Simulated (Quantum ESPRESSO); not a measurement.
# Band extrema and thermoelectric coefficients of GaN (3C polytype, cell built by hand), part 2 of 5

Aim: where do the bands of GaN (3C polytype, cell built by hand) have their extrema, how heavy are electrons and holes, and what Seebeck coefficient follows?

Quantum ESPRESSO 7.5; DFT PBEsol, scalar-relativistic, plane waves, GBRV ultrasoft pseudopotentials.

So far, gap on the ground-state mesh (eV): step 2 (a first look on a coarse mesh) 1.67.

**3. Relaxing the structure**

Gaps and masses hang on the geometry, which is therefore relaxed at this level first.

Input file relax.in:

```
&control
   calculation = 'vc-relax'
   prefix = 'x'
   outdir = './tmp'
   pseudo_dir = './pseudo'
   tprnfor = .true.
   tstress = .true.
   forc_conv_thr = 2.0d-05
   etot_conv_thr = 1.0d-07
   nstep = 40
/
&system
   ibrav = 0
   nat = 2
   ntyp = 2
   ecutwfc = 45.0
   ecutrho = 270.0
   occupations = 'fixed'
   nbnd = 14
/
&electrons
   conv_thr = 1.0d-11
   mixing_beta = 0.7
   electron_maxstep = 100
/
&ions
/
&cell
   press_conv_thr = 0.1
/
ATOMIC_SPECIES
 Ga     69.7230  Ga.upf
 N      14.0070  N.upf
CELL_PARAMETERS angstrom
     0.000000000    2.254964000    2.254964000
     2.254964000    0.000000000    2.254964000
     2.254964000    2.254964000    0.000000000
ATOMIC_POSITIONS crystal
 Ga     0.000000000   0.000000000   0.000000000
 N      0.750000000   0.750000000   0.750000000
K_POINTS automatic
 10 10 10 0 0 0
```

Command:

```sh
> OMP_NUM_THREADS=1 mpirun -n 4 pw.x -nk 4 -in relax.in > relax.out
```

Log:

```text
[banner, memory and clock lines left out]
Program PWSCF v.7.5

     Message from routine setup:
     using ibrav=0 with symmetry is DISCOURAGED, use correct ibrav instead

     G-vector sticks info

     bravais-lattice index     =            0
     lattice parameter (alat)  =       6.0263  a.u.
     unit-cell volume          =     154.7553 (a.u.)^3
     number of atoms/cell      =            2
     number of atomic types    =            2
     number of electrons       =        24.00
     number of Kohn-Sham states=           14
     kinetic-energy cutoff     =      45.0000  Ry
     charge density cutoff     =     270.0000  Ry
     scf convergence threshold =      1.0E-11
     mixing beta               =       0.7000
     number of iterations used =            8  plain     mixing
     energy convergence thresh.=      1.0E-07
     force convergence thresh. =      2.0E-05
     press convergence thresh. =      1.0E-01
     Exchange-correlation= SLA  PW   PSX  PSC
                           (   1   4  10   8   0   0   0)
     nstep                     =           40

     celldm(1)=   6.026338  celldm(2)=   0.000000  celldm(3)=   0.000000
     celldm(4)=   0.000000  celldm(5)=   0.000000  celldm(6)=   0.000000

     crystal axes: (cart. coord. in units of alat)
               a(1) = (   0.000000   0.707107   0.707107 )
               a(2) = (   0.707107   0.000000   0.707107 )
               a(3) = (   0.707107   0.707107   0.000000 )

     reciprocal axes: (cart. coord. in units 2 pi/alat)
               b(1) = ( -0.707107  0.707107  0.707107 )
               b(2) = (  0.707107 -0.707107  0.707107 )
               b(3) = (  0.707107  0.707107 -0.707107 )

     PseudoPot. # 1 for Ga read from file:
     ./pseudo/Ga.upf
     Pseudo is Ultrasoft + core correction, Zval = 19.0
     Using radial grid of  871 points,  6 beta functions with:
                l(1) =   0
                l(2) =   0
                l(3) =   1
                l(4) =   1
                l(5) =   2
                l(6) =   2
     Q(r) pseudized with  8 coefficients,  rinner =    1.250   1.250   1.250
                                                       1.250   1.250

     PseudoPot. # 2 for N  read from file:
     ./pseudo/N.upf
     Pseudo is Ultrasoft + core correction, Zval =  5.0
     Using radial grid of  729 points,  4 beta functions with:
                l(1) =   0
                l(2) =   0
                l(3) =   1
                l(4) =   1
     Q(r) pseudized with  8 coefficients,  rinner =    0.900   0.900   0.900

     atomic species   valence    mass     pseudopotential
     Ga               19.00    69.72300     Ga( 1.00)
     N                 5.00    14.00700     N ( 1.00)

     24 Sym. Ops. (no inversion) found

   Cartesian axes

     site n.     atom                  positions (alat units)
         1        Ga     tau(   1) = (   0.0000000   0.0000000   0.0000000  )
         2        N      tau(   2) = (   1.0606602   1.0606602   1.0606602  )

     number of k points=    47
                       cart. coord. in units 2pi/alat
        k(    1) = (   0.0000000   0.0000000   0.0000000), wk =   0.0020000
        k(    2) = (   0.0707107   0.0707107  -0.0707107), wk =   0.0160000
        k(    3) = (   0.1414214   0.1414214  -0.1414214), wk =   0.0160000
        k(    4) = (   0.2121320   0.2121320  -0.2121320), wk =   0.0160000
        k(    5) = (   0.2828427   0.2828427  -0.2828427), wk =   0.0160000
        k(    6) = (  -0.3535534  -0.3535534   0.3535534), wk =   0.0080000
        k(    7) = (   0.1414214  -0.0000000   0.0000000), wk =   0.0120000
        k(    8) = (   0.2121320   0.0707107  -0.0707107), wk =   0.0480000
        k(    9) = (   0.2828427   0.1414214  -0.1414214), wk =   0.0480000
        k(   10) = (   0.3535534   0.2121320  -0.2121320), wk =   0.0480000
        k(   11) = (  -0.2828427  -0.4242641   0.4242641), wk =   0.0480000
        k(   12) = (  -0.2121320  -0.3535534   0.3535534), wk =   0.0480000
        k(   13) = (  -0.1414214  -0.2828427   0.2828427), wk =   0.0480000
        k(   14) = (  -0.0707107  -0.2121320   0.2121320), wk =   0.0480000
        k(   15) = (   0.0000000  -0.1414214   0.1414214), wk =   0.0240000
        k(   16) = (   0.2828427  -0.0000000   0.0000000), wk =   0.0120000
[...]
Dense  grid:    11575 G-vectors     FFT dimensions: (  32,  32,  32)

     Smooth grid:     6303 G-vectors     FFT dimensions: (  25,  25,  25)

     Initial potential from superposition of free atoms

     starting charge      23.0000, renormalised to      24.0000
     Starting wfcs are   16 randomized atomic wfcs

     per-process dynamical memory:    19.2 Mb

     Self-consistent Calculation

     iteration #  1     ecut=    45.00 Ry     beta= 0.70
     Davidson diagonalization with overlap
     ethr =  1.00E-02,  avg # of iterations =  2.3

     total energy              =    -432.04796281 Ry
     estimated scf accuracy    <       5.15986547 Ry

     iteration #  2     ecut=    45.00 Ry     beta= 0.70
     Davidson diagonalization with overlap
     ethr =  1.00E-02,  avg # of iterations =  2.9

     total energy              =    -434.44554727 Ry
     estimated scf accuracy    <       5.03626708 Ry

     iteration #  3     ecut=    45.00 Ry     beta= 0.70
     Davidson diagonalization with overlap
     ethr =  1.00E-02,  avg # of iterations =  2.0

     total energy              =    -435.17089873 Ry
     estimated scf accuracy    <       0.23515139 Ry

     iteration #  4     ecut=    45.00 Ry     beta= 0.70
     Davidson diagonalization with overlap
     ethr =  9.80E-04,  avg # of iterations =  2.0

     total energy              =    -435.15565049 Ry
     estimated scf accuracy    <       0.05444855 Ry

     iteration #  5     ecut=    45.00 Ry     beta= 0.70
     Davidson diagonalization with overlap
     ethr =  2.27E-04,  avg # of iterations =  2.0

     total energy              =    -435.16876083 Ry
     estimated scf accuracy    <       0.00039939 Ry

     iteration #  6     ecut=    45.00 Ry     beta= 0.70
     Davidson diagonalization with overlap
     ethr =  1.66E-06,  avg # of iterations =  4.6

     total energy              =    -435.16893199 Ry
     estimated scf accuracy    <       0.00013647 Ry

     iteration #  7     ecut=    45.00 Ry     beta= 0.70
     Davidson diagonalization with overlap
     ethr =  5.69E-07,  avg # of iterations =  2.0

     total energy              =    -435.16895379 Ry
     estimated scf accuracy    <       0.00000579 Ry

     iteration #  8     ecut=    45.00 Ry     beta= 0.70
     Davidson diagonalization with overlap
[...]
Ga               19.00    69.72300     Ga( 1.00)
     N                 5.00    14.00700     N ( 1.00)

     24 Sym. Ops. (no inversion) found

   Cartesian axes

     site n.     atom                  positions (alat units)
         1        Ga     tau(   1) = (  -0.0000000  -0.0000000  -0.0000000  )
         2        N      tau(   2) = (   1.0573689   1.0573689   1.0573689  )

     number of k points=    47
                       cart. coord. in units 2pi/alat
[...]
k(   40) = (   0.0000000  -0.2837231   0.4255847), wk =   0.0480000
        k(   41) = (  -0.1418616  -0.5674463   0.7093078), wk =   0.0480000
        k(   42) = (  -0.0709308  -0.4965155   0.6383770), wk =   0.0960000
        k(   43) = (   0.0000000  -0.4255847   0.5674463), wk =   0.0480000
        k(   44) = (  -0.7093078   0.1418616   0.0000000), wk =   0.0240000
        k(   45) = (  -0.1418616  -0.4255847   0.7093078), wk =   0.0480000
        k(   46) = (  -0.0709308  -0.3546539   0.6383770), wk =   0.0480000
        k(   47) = (  -0.7093078   0.2837231   0.0000000), wk =   0.0240000

     Dense  grid:    11575 G-vectors     FFT dimensions: (  32,  32,  32)

     Smooth grid:     6231 G-vectors     FFT dimensions: (  25,  25,  25)

     Check: negative core charge=   -0.000001

     Initial potential from superposition of free atoms

     starting charge      23.0000, renormalised to      24.0000
     Starting wfcs are   16 randomized atomic wfcs

     per-process dynamical memory:    29.7 Mb

     Self-consistent Calculation

[...]
total energy              =    -435.16873241 Ry
[...]
iteration #  6     ecut=    45.00 Ry     beta= 0.70
     Davidson diagonalization with overlap
     ethr =  1.67E-06,  avg # of iterations =  4.0

     total energy              =    -435.16891201 Ry
     estimated scf accuracy    <       0.00022749 Ry

     iteration #  7     ecut=    45.00 Ry     beta= 0.70
     Davidson diagonalization with overlap
     ethr =  9.48E-07,  avg # of iterations =  2.0

     total energy              =    -435.16895316 Ry
     estimated scf accuracy    <       0.00000745 Ry

     iteration #  8     ecut=    45.00 Ry     beta= 0.70
     Davidson diagonalization with overlap
     ethr =  3.10E-08,  avg # of iterations =  3.2

     total energy              =    -435.16895538 Ry
     estimated scf accuracy    <       0.00000043 Ry

     iteration #  9     ecut=    45.00 Ry     beta= 0.70
     Davidson diagonalization with overlap
     ethr =  1.80E-09,  avg # of iterations =  2.9

     total energy              =    -435.16895553 Ry
     estimated scf accuracy    <          2.8E-09 Ry

     iteration # 10     ecut=    45.00 Ry     beta= 0.70
     Davidson diagonalization with overlap
     ethr =  1.18E-11,  avg # of iterations =  3.4

     total energy              =    -435.16895553 Ry
     estimated scf accuracy    <          2.0E-10 Ry

     iteration # 11     ecut=    45.00 Ry     beta= 0.70
     Davidson diagonalization with overlap
     ethr =  8.54E-13,  avg # of iterations =  2.6

     total energy              =    -435.16895553 Ry
     estimated scf accuracy    <          2.3E-11 Ry

     iteration # 12     ecut=    45.00 Ry     beta= 0.70
     Davidson diagonalization with overlap
     ethr =  1.00E-13,  avg # of iterations =  2.3

     total energy              =    -435.16895553 Ry
     estimated scf accuracy    <          2.3E-12 Ry

     iteration # 13     ecut=    45.00 Ry     beta= 0.70
     Davidson diagonalization with overlap
     ethr =  1.00E-13,  avg # of iterations =  1.0

     End of self-consistent calculation

          k = 0.0000 0.0000 0.0000 (   749 PWs)   bands (ev):

[...]
k = 0.0000-0.1419 0.1419 (   783 PWs)   bands (ev):

[...]
k = 0.2837 0.0000-0.0000 (   785 PWs)   bands (ev):

[...]
k = 0.3547 0.0709-0.0709 (   792 PWs)   bands (ev):

[...]
k = 0.4256 0.1419-0.1419 (   797 PWs)   bands (ev):

[...]
k = 0.0000-0.2837 0.2837 (   789 PWs)   bands (ev):

[...]
k = 0.4256-0.0000 0.0000 (   801 PWs)   bands (ev):

[...]
k = 0.4965 0.0709-0.0709 (   781 PWs)   bands (ev):

[...]
k = 0.0000-0.4256 0.4256 (   780 PWs)   bands (ev):

[...]
k = 0.5674 0.0000-0.0000 (   789 PWs)   bands (ev):

[...]
k = 0.0000-0.5674 0.5674 (   774 PWs)   bands (ev):

[...]
k =-0.7093 0.0000 0.0000 (   790 PWs)   bands (ev):

[...]
k = 0.2837 0.1419-0.0000 (   788 PWs)   bands (ev):

[...]
k = 0.3547 0.2128-0.0709 (   784 PWs)   bands (ev):

[...]
k =-0.2128-0.3547 0.4965 (   782 PWs)   bands (ev):

[...]
k = 0.4256 0.1419-0.0000 (   786 PWs)   bands (ev):

[...]
k =-0.2128-0.4965 0.6384 (   783 PWs)   bands (ev):

[...]
k =-0.1419-0.4256 0.5674 (   776 PWs)   bands (ev):

[...]
k =-0.0709-0.3547 0.4965 (   776 PWs)   bands (ev):

[...]
k = 0.0000-0.2837 0.4256 (   779 PWs)   bands (ev):

   -81.6800 -81.6794 -81.6793  -4.1693  -2.4874  -2.4420  -2.3175  -2.2479
[...]
k =-0.1419-0.5674 0.7093 (   775 PWs)   bands (ev):

   -81.6799 -81.6796 -81.6794  -4.0699  -2.4787  -2.3723  -2.3145  -2.2052
[...]
k =-0.0709-0.4965 0.6384 (   772 PWs)   bands (ev):

   -81.6797 -81.6796 -81.6794  -4.0371  -2.4744  -2.3806  -2.2969  -2.2210
[...]
k = 0.0000-0.4256 0.5674 (   773 PWs)   bands (ev):

   -81.6797 -81.6795 -81.6795  -4.0431  -2.4766  -2.3867  -2.2959  -2.2466
    -0.4011   4.9200   6.4611   8.3968  16.5732  18.7822

          k =-0.7093 0.1419 0.0000 (   766 PWs)   bands (ev):

   -81.6797 -81.6794 -81.6793  -4.0254  -2.4964  -2.3370  -2.2842  -2.2033
    -0.4707   4.7229   7.6810   7.7186  14.8888  17.9878

          k =-0.1419-0.4256 0.7093 (   770 PWs)   bands (ev):

   -81.6798 -81.6794 -81.6793  -4.0581  -2.4583  -2.4232  -2.2937  -2.2394
    -0.5907   5.0292   7.0078   8.1383  16.8389  18.7628

          k =-0.0709-0.3547 0.6384 (   774 PWs)   bands (ev):

   -81.6798 -81.6796 -81.6795  -4.0372  -2.4625  -2.4125  -2.2763  -2.2524
    -0.3661   4.9309   6.7550   7.8328  17.0446  18.8983

          k =-0.7093 0.2837 0.0000 (   772 PWs)   bands (ev):

   -81.6798 -81.6796 -81.6794  -4.0241  -2.4574  -2.4099  -2.2725  -2.2406
    -0.3027   4.9789   7.1473   7.1646  16.5516  19.0324

     highest occupied, lowest unoccupied level (ev):    10.8169   12.5485

!    total energy              =    -435.16895553 Ry
     estimated scf accuracy    <          2.7E-14 Ry

     The total energy is the sum of the following terms:
     one-electron contribution =    -336.21303412 Ry
     hartree contribution      =     180.75554373 Ry
     xc contribution           =     -53.47489502 Ry
     ewald contribution        =    -226.23657013 Ry

     convergence has been achieved in  13 iterations

     Forces acting on atoms (cartesian axes, Ry/au):

     atom    1 type  1   force =     0.00000000   -0.00000000   -0.00000000
     atom    2 type  2   force =     0.00000000    0.00000000    0.00000000

     Total force =     0.000000     Total SCF correction =     0.000000

     Computing stress (Cartesian axis) and pressure

          total   stress  (Ry/bohr**3)                   (kbar)     P=       -0.23
  -0.00000154   0.00000000   0.00000000           -0.23        0.00        0.00
   0.00000000  -0.00000154  -0.00000000            0.00       -0.23       -0.00
   0.00000000  -0.00000000  -0.00000154            0.00       -0.00       -0.23

     XML data file, charge density, pseudopotentials, collected wavefunctions
```

It took 8.9 s on 4 MPI ranks of Arm Neoverse V2, shared host; peak memory 0.08 GiB.

Relaxation path:

```csv
step,energy less that of the first step (eV),largest force (eV/Å),volume (Å³)
1,0.0000,0.0000,22.93
2,-0.0012,0.0000,22.73
3,-0.0012,0.0000,22.72
4,-0.0012,0.0000,22.72
5,0.0000,0.0000,22.72
```

| conventional cell, symmetrised | before | after | change |
| --- | --- | --- | --- |
| a (Å) | 4.510 | 4.496 | -0.3 % |
| b (Å) | 4.510 | 4.496 | -0.3 % |
| c (Å) | 4.510 | 4.496 | -0.3 % |
| volume (Å³/atom) | 11.47 | 11.36 | -0.9 % |

Final coordinates:

```
CELL_PARAMETERS angstrom
0.00000 2.24797 2.24797
2.24797 0.00000 2.24797
2.24797 2.24797 0.00000
ATOMIC_POSITIONS crystal
Ga 0.00000 0.00000 0.00000
N 0.75000 0.75000 0.75000
```

This step gave:

- free energy: -5920.7753 eV
- energy per atom: -2960.3876 eV
- volume per atom: 11.36 Å³
- pressure: -0.02300 GPa
- gap on the ground-state mesh: 1.732 eV

The cell shrank by 0.9 % in volume.

(Continued in part 3 of 5.)

[Launcher and loader lines and one remark on files are left out of these logs.]

[Logs are printed without paths, hosts, clocks, repeated set-up lines and the standing remarks that a program may print on its own settings, such as how far it seeks lower states.]

[Hosts, paths, dates, database ids (printed as entryN), source tags and the programs' standing remarks are cut or masked in the printed files.]
